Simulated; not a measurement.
## La on Os(0001): change of the work function

How does one ordered layer of La (fcc site) change the work function of Os(0001), and what dipole does each adsorbate carry?

Main program and level: unnamed code; plane-wave DFT, LDA, built-in PAW.

## Step 1: Set-up

The cell holds 4 atoms: 4 Os. Cell: a = 2.740 Å, b = 2.740 Å, c = 24.490 Å, α = 90.0°, β = 90.0°, γ = 60.0°. Vacuum lies along c.

## Step 2: The clean slab

The bare slab comes first, as the zero from which every change is counted. The two lowest layers are held at bulk places and the upper ones relax. The dipole correction removes the false field that a one-sided slab makes across the periodic vacuum, so each face gets a flat vacuum level of its own.

File input.yaml:

```yaml
crystal:
  lattice:
    - [2.74, 0.0, 0.0]
    - [1.37, 2.3729096064, 0.0]
    - [0.0, 0.0, 24.48969]
  atoms:
    - { symbol: Os, position: [0.6666666667, 0.6666666667, 0.3675015894] }
    - { symbol: Os, position: [0.0, 0.0, 0.4558338631] }
    - { symbol: Os, position: [0.6666666667, 0.6666666667, 0.5441661369] }
    - { symbol: Os, position: [0.0, 0.0, 0.6324984106] }
kpoints:
  mp_grid: { grid: [13, 13, 1] }
hamiltonian:
  xc: lda
scf:
  occupations: { method: fermi_dirac, width: 0.1 }
  convergence: { dr2_threshold: 1.0e-08 }
efield:
  axis: 3
  dipole_correction: true
  ramp_position: 0.97
  ramp_width: 0.06
relax:
  f_tol: 0.02
  max_steps: 60
  constraints: [{ sites: [0, 1] }]
output:
  write_potential: true
  write_density: true
  volumetric_format: npy
```

Launch:

```console
$ dft run input.yaml --threads 4 --pin off --max-ram 6144MiB --backend cpu --events-out ev --progress --plain --runs-dir out
```

Numbers of over 12 decimals in the logs are rounded to 6 here.

Log:

```text
Engine: dft, aarch64-unknown-linux-gnu
Pseudopotentials: kind: paw
Pseudopotential: Os, paw, valence charge 16, recommended cutoff 420 eV (normal), Os.paw
Functional definition: SPW92
  exchange = slater_x
  correlation = pw_c
Crystal: 4 atoms, lattice volume = 159.226 Å³
Basis set: ecut = 420 eV, 3123 PW (Γ)
Bands: 39, of which v1, the nominal top of the filled ones, is band 32 counted from 1 (31 counted from 0)
Symmetry: 6 space group operations
k-points: 21 of 169 (time reversal used)
Non-local potential: Os, projectors of the file, l = 0: 3, l = 1: 2, l = 2: 2, l = 3: 1
PAW form: soft (Blöchl's): semilocal exchange-correlation on the pseudo side does not see the compensation charge
PAW frozen core: Os, regenerated for the run's functional, and the local potential with it (the file was generated under x = pbe(κ = 0.804, μ = 0.219515), c = pbe(β = 0.066725))
PAW one-centre angular grid: Os, 590 points (default); XC on 64 Gauss nodes
Initial density: superposition of atomic densities (neutral atoms: chi_scale 0, normalization atom), corrected by the library's trained network
Initial wavefunctions: pseudopotential atomic-orbital guess
Functional: x = slater, c = lda
SCF iter   1: F=—  HF=-44470.939265 eV  |F-HF|=—  |Δ(HF+E_count)|=         —  Δρ=6.93e-3  dr2=2.66e-1  ethr=1.77e-3  p=0.000 e·Å  D=1.89e-14 V/Å  ΔV_dip=-0.00 eV  dr2_dipole=1.27e-7  V_vac-E_F(+/−)=5.72/5.72 eV  ⟨swp⟩=8.3  Hψ=4037  notcnv=0
efield: sawtooth ramp at fractional position 0.9700 (set: `efield.ramp_position`, or a place that a band, a saddle search or an elastic batch's reference lends), width 0.0600; the density the first Hamiltonian is built on has a dipole p = 0.000 e·Å; the dipole correction subtracts the counter field D = 1.89e-14 V/Å, which shifts the + side's vacuum level by -0.00 eV against the − side's; the planar-averaged density in the ramp window peaks in size at 4.3e-5 e/Å³
preconditioner: auto → LDOS  [metal: Δε(μ)=0.073 eV  Ē_g=5.617 eV  σ=0.100 eV  W_gap=0.18  n_scr=18 (ndim 8)  ℏωp=16.6 eV  f_vac=0.579  D(μ)=3.52/eV (n_scr^D=14)  β→1.0]
SCF iter   2: F=—  HF=-44470.937792 eV  |F-HF|=—  |Δ(HF+E_count)|=   1.47e-3  Δρ=2.66e-3  dr2=3.61e-2  ethr=4.16e-4  p=-0.000 e·Å  D=-4.22e-5 V/Å  ΔV_dip=0.00 eV  dr2_dipole=4.34e-7  V_vac-E_F(+/−)=5.70/5.70 eV  ⟨swp⟩=2.4  Hψ=1389  notcnv=0
SCF iter   3: F=—  HF=-44470.932993 eV  |F-HF|=—  |Δ(HF+E_count)|=   4.80e-3  Δρ=1.33e-3  dr2=1.08e-2  ethr=5.64e-5  p=0.000 e·Å  D=2.66e-5 V/Å  ΔV_dip=-0.00 eV  dr2_dipole=7.66e-8  V_vac-E_F(+/−)=5.76/5.76 eV  ⟨swp⟩=2.6  Hψ=1562  notcnv=0
SCF iter   4: F=—  HF=-44470.930681 eV  |F-HF|=—  |Δ(HF+E_count)|=   2.31e-3  Δρ=2.60e-4  dr2=2.86e-4  ethr=1.69e-5  p=-0.000 e·Å  D=-1.11e-5 V/Å  ΔV_dip=0.00 eV  dr2_dipole=6.19e-9  V_vac-E_F(+/−)=5.74/5.74 eV  ⟨swp⟩=2.2  Hψ=1210  notcnv=0
SCF iter   5: F=—  HF=-44470.930641 eV  |F-HF|=—  |Δ(HF+E_count)|=   4.02e-5  Δρ=6.80e-5  dr2=8.95e-6  ethr=4.48e-7  p=-0.000 e·Å  D=-1.42e-6 V/Å  ΔV_dip=0.00 eV  dr2_dipole=5.32e-11  V_vac-E_F(+/−)=5.74/5.74 eV  ⟨swp⟩=3.0  Hψ=1622  notcnv=0
SCF iter   6: F=—  HF=-44470.930662 eV  |F-HF|=—  |Δ(HF+E_count)|=   2.14e-5  Δρ=1.72e-5  dr2=1.58e-6  ethr=1.40e-8  p=-0.000 e·Å  D=-3.80e-6 V/Å  ΔV_dip=0.00 eV  dr2_dipole=1.07e-10  V_vac-E_F(+/−)=5.74/5.74 eV  ⟨swp⟩=2.9  Hψ=1322  notcnv=0
SCF iter   7: F=—  HF=-44470.930662 eV  |F-HF|=—  |Δ(HF+E_count)|=   5.76e-9  Δρ=5.16e-6  dr2=4.03e-8  ethr=2.48e-9  p=0.000 e·Å  D=3.92e-7 V/Å  ΔV_dip=-0.00 eV  dr2_dipole=1.42e-11  V_vac-E_F(+/−)=5.73/5.73 eV  ⟨swp⟩=2.5  Hψ=1222  notcnv=0
SCF iter   8: F=-44470.930662 eV  HF=-44470.930662 eV  |F-HF|=1.18e-9  |Δ(HF+E_count)|=   6.10e-8  Δρ=1.45e-6  dr2=8.39e-9  ethr=1.56e-11  p=-0.000 e·Å  D=-1.45e-6 V/Å  ΔV_dip=0.00 eV  dr2_dipole=2.35e-11  V_vac-E_F(+/−)=5.73/5.73 eV  ⟨swp⟩=11.6  Hψ=6438  notcnv=0
SCF 1 converged in 8 iterations: F = -44470.930662 eV  dr2 = 8.39e-9
  greatest PAW one-centre occupation: 1.000 electrons in one spin orbital (limit 2), on the Os atom at site 2 (counted from 0), in its partial waves of l = 0
relax step   1: F+E_penalty+E_count = -44470.93066227 eV  Δ(F+E_penalty+E_count) = +0.000e0 eV  max|allowed force component| = 1.321e0 eV/Å  Δτ_max = 0.0000 Å  (8 SCF iters, accepted)
Initial density: handed on by an earlier stage of this run
Initial wavefunctions: those handed on with the density
iter 1 solved again at ethr=1.53e-3 eV; its pass at ethr=3.10e-3 eV (dr2=9.80e-1 eV) is discarded
SCF iter   1: F=—  HF=-44471.031850 eV  |F-HF|=—  |Δ(HF+E_count)|=         —  Δρ=9.90e-3  dr2=9.16e-1  ethr=1.53e-3  p=-0.000 e·Å  D=-3.45e-6 V/Å  ΔV_dip=0.00 eV  dr2_dipole=2.79e-1  V_vac-E_F(+/−)=5.71/5.71 eV  ⟨swp⟩=1.7  Hψ=3297  notcnv=0
efield: sawtooth ramp at fractional position 0.9700 (set: `efield.ramp_position`, or a place that a band, a saddle search or an elastic batch's reference lends), width 0.0600; the density the first Hamiltonian is built on has a dipole p = -0.000 e·Å; the dipole correction subtracts the counter field D = -3.45e-6 V/Å, which shifts the + side's vacuum level by +0.00 eV against the − side's; the planar-averaged density in the ramp window peaks in size at 8.8e-6 e/Å³
preconditioner: auto → LDOS  [metal: Δε(μ)=0.053 eV  Ē_g=5.820 eV  σ=0.100 eV  W_gap=0.13  n_scr=18 (ndim 8)  ℏωp=16.6 eV  f_vac=0.587  D(μ)=3.45/eV (n_scr^D=14)  β→1.0]
SCF iter   2: F=—  HF=-44471.027647 eV  |F-HF|=—  |Δ(HF+E_count)|=   4.20e-3  Δρ=6.24e-3  dr2=2.30e-1  ethr=1.43e-3  p=0.006 e·Å  D=7.02e-3 V/Å  ΔV_dip=-0.17 eV  dr2_dipole=2.08e-3  V_vac-E_F(+/−)=5.54/5.71 eV  ⟨swp⟩=2.6  Hψ=1324  notcnv=0
SCF iter   3: F=—  HF=-44470.980796 eV  |F-HF|=—  |Δ(HF+E_count)|=   4.69e-2  Δρ=1.01e-3  dr2=6.04e-3  ethr=3.59e-4  p=0.004 e·Å  D=4.46e-3 V/Å  ΔV_dip=-0.11 eV  dr2_dipole=1.33e-3  V_vac-E_F(+/−)=5.61/5.72 eV  ⟨swp⟩=2.9  Hψ=1668  notcnv=0
SCF iter   4: F=—  HF=-44470.980079 eV  |F-HF|=—  |Δ(HF+E_count)|=   7.17e-4  Δρ=3.82e-4  dr2=4.54e-4  ethr=9.44e-6  p=0.004 e·Å  D=4.59e-3 V/Å  ΔV_dip=-0.11 eV  dr2_dipole=1.07e-5  V_vac-E_F(+/−)=5.60/5.72 eV  ⟨swp⟩=2.6  Hψ=1566  notcnv=0
SCF iter   5: F=—  HF=-44470.980053 eV  |F-HF|=—  |Δ(HF+E_count)|=   2.60e-5  Δρ=1.72e-4  dr2=4.94e-5  ethr=7.10e-7  p=0.004 e·Å  D=4.63e-3 V/Å  ΔV_dip=-0.11 eV  dr2_dipole=3.80e-6  V_vac-E_F(+/−)=5.60/5.72 eV  ⟨swp⟩=2.8  Hψ=1442  notcnv=0
SCF iter   6: F=—  HF=-44470.980070 eV  |F-HF|=—  |Δ(HF+E_count)|=   1.70e-5  Δρ=7.39e-5  dr2=1.34e-5  ethr=7.72e-8  p=0.004 e·Å  D=4.42e-3 V/Å  ΔV_dip=-0.11 eV  dr2_dipole=2.86e-8  V_vac-E_F(+/−)=5.60/5.71 eV  ⟨swp⟩=2.4  Hψ=1343  notcnv=0
[...]
SCF iter   2: F=—  HF=-44471.022017 eV  |F-HF|=—  |Δ(HF+E_count)|=   7.25e-4  Δρ=2.29e-3  dr2=3.19e-2  ethr=1.02e-4  p=0.001 e·Å  D=1.39e-3 V/Å  ΔV_dip=-0.03 eV  dr2_dipole=2.60e-4  V_vac-E_F(+/−)=5.70/5.74 eV  ⟨swp⟩=3.2  Hψ=1696  notcnv=0
SCF iter   3: F=—  HF=-44471.015537 eV  |F-HF|=—  |Δ(HF+E_count)|=   6.48e-3  Δρ=3.97e-4  dr2=1.83e-3  ethr=4.98e-5  p=0.002 e·Å  D=2.32e-3 V/Å  ΔV_dip=-0.06 eV  dr2_dipole=4.48e-4  V_vac-E_F(+/−)=5.67/5.73 eV  ⟨swp⟩=2.3  Hψ=1169  notcnv=0
SCF iter   4: F=—  HF=-44471.015384 eV  |F-HF|=—  |Δ(HF+E_count)|=   1.53e-4  Δρ=1.70e-4  dr2=1.35e-4  ethr=2.86e-6  p=0.002 e·Å  D=2.33e-3 V/Å  ΔV_dip=-0.06 eV  dr2_dipole=1.44e-6  V_vac-E_F(+/−)=5.67/5.73 eV  ⟨swp⟩=2.2  Hψ=1223  notcnv=0
SCF iter   5: F=—  HF=-44471.015359 eV  |F-HF|=—  |Δ(HF+E_count)|=   2.43e-5  Δρ=5.30e-5  dr2=5.07e-6  ethr=2.11e-7  p=0.002 e·Å  D=2.32e-3 V/Å  ΔV_dip=-0.06 eV  dr2_dipole=1.49e-9  V_vac-E_F(+/−)=5.67/5.73 eV  ⟨swp⟩=2.7  Hψ=1442  notcnv=0
SCF iter   6: F=—  HF=-44471.015384 eV  |F-HF|=—  |Δ(HF+E_count)|=   2.44e-5  Δρ=1.89e-5  dr2=8.69e-7  ethr=7.91e-9  p=0.002 e·Å  D=2.38e-3 V/Å  ΔV_dip=-0.06 eV  dr2_dipole=1.44e-8  V_vac-E_F(+/−)=5.67/5.73 eV  ⟨swp⟩=2.9  Hψ=1558  notcnv=0
SCF iter   7: F=—  HF=-44471.015384 eV  |F-HF|=—  |Δ(HF+E_count)|=   4.67e-7  Δρ=5.21e-6  dr2=1.01e-7  ethr=1.36e-9  p=0.002 e·Å  D=2.39e-3 V/Å  ΔV_dip=-0.06 eV  dr2_dipole=7.89e-9  V_vac-E_F(+/−)=5.67/5.73 eV  ⟨swp⟩=2.1  Hψ=1134  notcnv=0
SCF iter   8: F=-44471.015384 eV  HF=-44471.015384 eV  |F-HF|=4.44e-10  |Δ(HF+E_count)|=   4.90e-8  Δρ=9.85e-7  dr2=2.62e-9  ethr=1.56e-11  p=0.002 e·Å  D=2.39e-3 V/Å  ΔV_dip=-0.06 eV  dr2_dipole=1.68e-10  V_vac-E_F(+/−)=5.67/5.73 eV  ⟨swp⟩=9.3  Hψ=6545  notcnv=0
SCF 3 converged in 8 iterations: F = -44471.015384 eV  dr2 = 2.62e-9
relax step   3: F+E_penalty+E_count = -44471.01538423 eV  Δ(F+E_penalty+E_count) = -3.530e-2 eV  max|allowed force component| = 7.069e-2 eV/Å  Δτ_max = 0.0510 Å  (8 SCF iters, accepted)
SCF iter   1: F=—  HF=-44471.015602 eV  |F-HF|=—  |Δ(HF+E_count)|=         —  Δρ=3.70e-4  dr2=1.25e-3  ethr=1.74e-5  p=0.002 e·Å  D=2.39e-3 V/Å  ΔV_dip=-0.06 eV  dr2_dipole=3.58e-4  V_vac-E_F(+/−)=5.67/5.73 eV  ⟨swp⟩=2.3  Hψ=1541  notcnv=0
efield: sawtooth ramp at fractional position 0.9700 (set: `efield.ramp_position`, or a place that a band, a saddle search or an elastic batch's reference lends), width 0.0600; the density the first Hamiltonian is built on has a dipole p = 0.002 e·Å; the dipole correction subtracts the counter field D = 2.39e-3 V/Å, which shifts the + side's vacuum level by -0.06 eV against the − side's; the planar-averaged density in the ramp window peaks in size at 1.2e-5 e/Å³
preconditioner: auto → LDOS  [metal: Δε(μ)=0.024 eV  Ē_g=5.739 eV  σ=0.100 eV  W_gap=0.06  n_scr=18 (ndim 8)  ℏωp=16.6 eV  f_vac=0.584  D(μ)=3.45/eV (n_scr^D=14)  β→1.0]
SCF iter   2: F=—  HF=-44471.015576 eV  |F-HF|=—  |Δ(HF+E_count)|=   2.64e-5  Δρ=2.16e-4  dr2=2.77e-4  ethr=1.96e-6  p=0.002 e·Å  D=2.11e-3 V/Å  ΔV_dip=-0.05 eV  dr2_dipole=1.78e-6  V_vac-E_F(+/−)=5.68/5.73 eV  ⟨swp⟩=2.0  Hψ=1332  notcnv=0
SCF iter   3: F=—  HF=-44471.015531 eV  |F-HF|=—  |Δ(HF+E_count)|=   4.47e-5  Δρ=5.07e-5  dr2=1.35e-5  ethr=4.32e-7  p=0.002 e·Å  D=2.23e-3 V/Å  ΔV_dip=-0.05 eV  dr2_dipole=1.97e-6  V_vac-E_F(+/−)=5.67/5.73 eV  ⟨swp⟩=3.1  Hψ=1495  notcnv=0
SCF iter   4: F=—  HF=-44471.015528 eV  |F-HF|=—  |Δ(HF+E_count)|=   3.07e-6  Δρ=1.31e-5  dr2=4.21e-7  ethr=2.11e-8  p=0.002 e·Å  D=2.22e-3 V/Å  ΔV_dip=-0.05 eV  dr2_dipole=1.12e-8  V_vac-E_F(+/−)=5.67/5.73 eV  ⟨swp⟩=2.7  Hψ=1429  notcnv=0
SCF iter   5: F=—  HF=-44471.015532 eV  |F-HF|=—  |Δ(HF+E_count)|=   3.45e-6  Δρ=5.45e-6  dr2=6.82e-8  ethr=6.59e-10  p=0.002 e·Å  D=2.22e-3 V/Å  ΔV_dip=-0.05 eV  dr2_dipole=2.42e-10  V_vac-E_F(+/−)=5.67/5.73 eV  ⟨swp⟩=3.0  Hψ=1587  notcnv=0
SCF iter   6: F=—  HF=-44471.015532 eV  |F-HF|=—  |Δ(HF+E_count)|=   7.15e-8  Δρ=2.65e-6  dr2=1.30e-8  ethr=1.07e-10  p=0.002 e·Å  D=2.23e-3 V/Å  ΔV_dip=-0.05 eV  dr2_dipole=6.51e-10  V_vac-E_F(+/−)=5.67/5.73 eV  ⟨swp⟩=2.4  Hψ=1255  notcnv=0
SCF iter   7: F=-44471.015532 eV  HF=-44471.015532 eV  |F-HF|=2.29e-9  |Δ(HF+E_count)|=   2.38e-8  Δρ=9.06e-7  dr2=1.37e-9  ethr=1.56e-11  p=0.002 e·Å  D=2.24e-3 V/Å  ΔV_dip=-0.05 eV  dr2_dipole=1.73e-11  V_vac-E_F(+/−)=5.67/5.73 eV  ⟨swp⟩=10.3  Hψ=5742  notcnv=0
SCF 4 converged in 7 iterations: F = -44471.015532 eV  dr2 = 1.37e-9
relax step   4: F+E_penalty+E_count = -44471.01553170 eV  Δ(F+E_penalty+E_count) = -1.475e-4 eV  max|allowed force component| = 1.544e-2 eV/Å  Δτ_max = 0.0067 Å  (7 SCF iters, accepted)
NSCF: frozen V_eff on 21 k-points
the band table was solved once a step of the walk had ended and its energy, with any forces and stress, was formed, with the checks that follow a solve (3673 applications of the Hamiltonian). They found nothing against the state; the energy, forces and stress were not computed again (output.eigenvalues in the input reference)
WARN: The output density's exchange-correlation potential varies sharply where the density is thin. Do not read a vacuum level from v_tot or v_xc, or from such a field of the output density. On a cell that repeats whose density bears no net charge and no dipole along the vacuum's axis use v_es (v_loc + v_h of the components); under efield.dipole_correction with no amplitude use v_es + v_field, which holds any externa [...]
SCF converged after 7 iterations
Free energy (F): -44471.015532 eV
Harris-Foulkes:  -44471.015532 eV  (|F-HF|=2.29e-9)
Internal energy: -44470.898762 eV  (E = F + TS)
E sigma→0 (E₀):  -44470.957147 eV
Entropy (-TS):   -0.116769 eV (-29.192 meV/atom)
Fermi energy:    5.354416 eV
Dipole field:    D = 0.002243 V/Å  (p = 0.001974 e·Å, saw-weighted, corrected)
Work function:   Φ+ = 5.6723 eV   Φ− = 5.7273 eV
Levels:          The Fermi level and band energies are counted from a zero that moves with the ramp; work functions are not
--- Per-component energies (eV) ---
  E_band       = -1566.825435
  E_kinetic    = 2244.718776
  E_local      = -104598.541615  (includes V_loc(G=0)·N_el)
  E_nonlocal   = 20.169959
  E_hartree    = 51379.852774
  E_xc         = -1056.802179
  E_vxc        = -1130.988268  (∫ρ·V_xc dr)
  E_paw        = -34989.794340  (= ΣΔE_a)
  E_vpaw       = -861.897310  (= ΣTr[D̂ρ^β])
  E_aug_tail   = -0.000347  (compensation charges beyond the density's cutoff)
  E_efield     = 0.000002  (sawtooth field / dipole correction)
  E_vefield    = 0.006174  (∫n·V_field dr)
  E_ewald      = 42528.047272
  E_core_change = 1.450936  (= ΣΔE_core)
  E_smearing   = -0.116769  (= −TS)
  E_closure    = 0.000000  (closes the sum)
  Σ components = -44471.015532   (vs F -44471.015532, Δ=0.00e0)
--- Forces (eV/Å), atoms counted from 1 ---
  atom   1  Os     0.00000000    -0.00000000     1.22769381
  atom   2  Os    -0.00000000     0.00000000    -1.20829200
  atom   3  Os     0.00000000    -0.00000000    -0.00400204
  atom   4  Os     0.00000000     0.00000000    -0.01544187
  max |Σ_I F_I| component: 4.21e-5 eV/Å
--- Band table (eV; the first three rows and the last of 21) ---
  k-point 0: bands = [... 28 lower, 2.9286, 3.1527, 3.1527, 4.4616, 4.4616, 4.7993, 5.8099, 5.8099, ... 3 higher]
  k-point 1: bands = [... 28 lower, 3.0823, 3.1591, 3.3163, 4.2371, 4.4112, 4.6770, 5.1094, 5.7439, ... 3 higher]
  k-point 2: bands = [... 28 lower, 3.1999, 3.4382, 3.7033, 3.7920, 4.2446, 4.5214, 4.9581, 5.6254, ... 3 higher]
  k-point 20: bands = [... 28 lower, 3.1425, 3.9355, 4.7416, 6.2044, 6.3241, 6.6790, 6.9946, 7.3120, ... 3 higher]
--- Relaxed structure (4 steps of the walk, 4 accepted, 0 SCFs on fresh bases) ---
  F+E_penalty+E_count = -44471.01553170 eV   max|allowed force component| = 1.544e-2 eV/Å
  atoms:
    - { symbol: Os, position: [0.666667, 0.666667, 0.3675015894] }
    - { symbol: Os, position: [0.0, 0.0, 0.4558338631] }
    - { symbol: Os, position: [0.666667, 0.666667, 0.542746] }
    - { symbol: Os, position: [-3.704477044660193e-18, 0, 0.626899] }
```

It took 10 s on 4 threads of Arm Neoverse V2, shared host; peak memory 0.52 GiB; 40 s of CPU time.

The steps of the relaxation:

| step | energy less that of the first step (eV) | largest force component (eV/Å) |
| --- | --- | --- |
| 1 | 0.0000 | 1.3209 |
| 2 | -0.0494 | 1.1101 |
| 3 | -0.0847 | 0.0707 |
| 4 | -0.0849 | 0.0154 |

Forces are held to the 6 operations that the run works with; a distortion that breaks them can't arise in this run.

The atoms that moved most (Å):

| atom | dx | dy | dz | length |
| --- | --- | --- | --- | --- |
| Os4 | 0.000 | 0.000 | -0.137 | 0.137 |
| Os3 | 0.000 | 0.000 | -0.035 | 0.035 |

Numbers from this step:

| Quantity | Value |
| --- | --- |
| energy at zero smearing | -44470.9571 eV |
| work function, upper face | 5.672 eV |
| work function, lower face | 5.727 eV |
| dipole along the normal | 0.001974 e·Å |
| step between the vacuum levels | -0.05494 eV |

Running mean over 2.16323 Å of the planar mean; the ramp of the sawtooth is left out. The electron's electrostatic potential energy less the Fermi level by z:

| z (Å) | electron's electrostatic potential energy less the Fermi level (eV) |
| --- | --- |
| 3.0 | 5.73 |
| 3.5 | 5.73 |
| 4.0 | 5.73 |
| 4.5 | 5.73 |
| 5.0 | 5.72 |
| 5.5 | 5.70 |
| 6.0 | 5.63 |
| 6.5 | 5.37 |
| 7.0 | 4.39 |
| 7.5 | 1.07 |
| 8.0 | -4.77 |
| 8.5 | -9.93 |
| 9.0 | -12.0 |
| 9.5 | -12.4 |
| 10.0 | -12.5 |
| 10.5 | -12.7 |
| 11.0 | -12.8 |
| 11.5 | -13.0 |
| 12.0 | -13.2 |
| 12.5 | -13.3 |
| 13.0 | -13.1 |
| 13.5 | -13.3 |
| 14.0 | -13.8 |
| 14.5 | -13.7 |
| 15.0 | -13.0 |
| 15.5 | -11.9 |
| 16.0 | -8.78 |
| 16.5 | -3.03 |
| 17.0 | 2.32 |
| 17.5 | 4.76 |
| 18.0 | 5.42 |
| 18.5 | 5.61 |
| 19.0 | 5.65 |
| 19.5 | 5.67 |
| 20.0 | 5.67 |
| 20.5 | 5.67 |
| 21.0 | 5.67 |

The relaxation took 4 steps and lowered the energy by 0.085 eV; the largest force on the free atoms ends at 0.015 eV/Å.

The work function of the upper face is 5.67 eV.

(Continued in part 2 of 4.)

[Logs are printed without paths, hosts, clocks, repeated set-up lines and the standing remarks that a program may print on its own settings, such as how far it seeks lower states.]

[Hosts, paths, dates, database ids (printed as entryN), source tags and the programs' standing remarks are cut or masked in the printed files.]

[Maps of the electrostatic potential energy from the program leave out the sawtooth potential of an applied field or a dipole correction, so their vacuum need not be flat; planar profiles and work functions include it.]
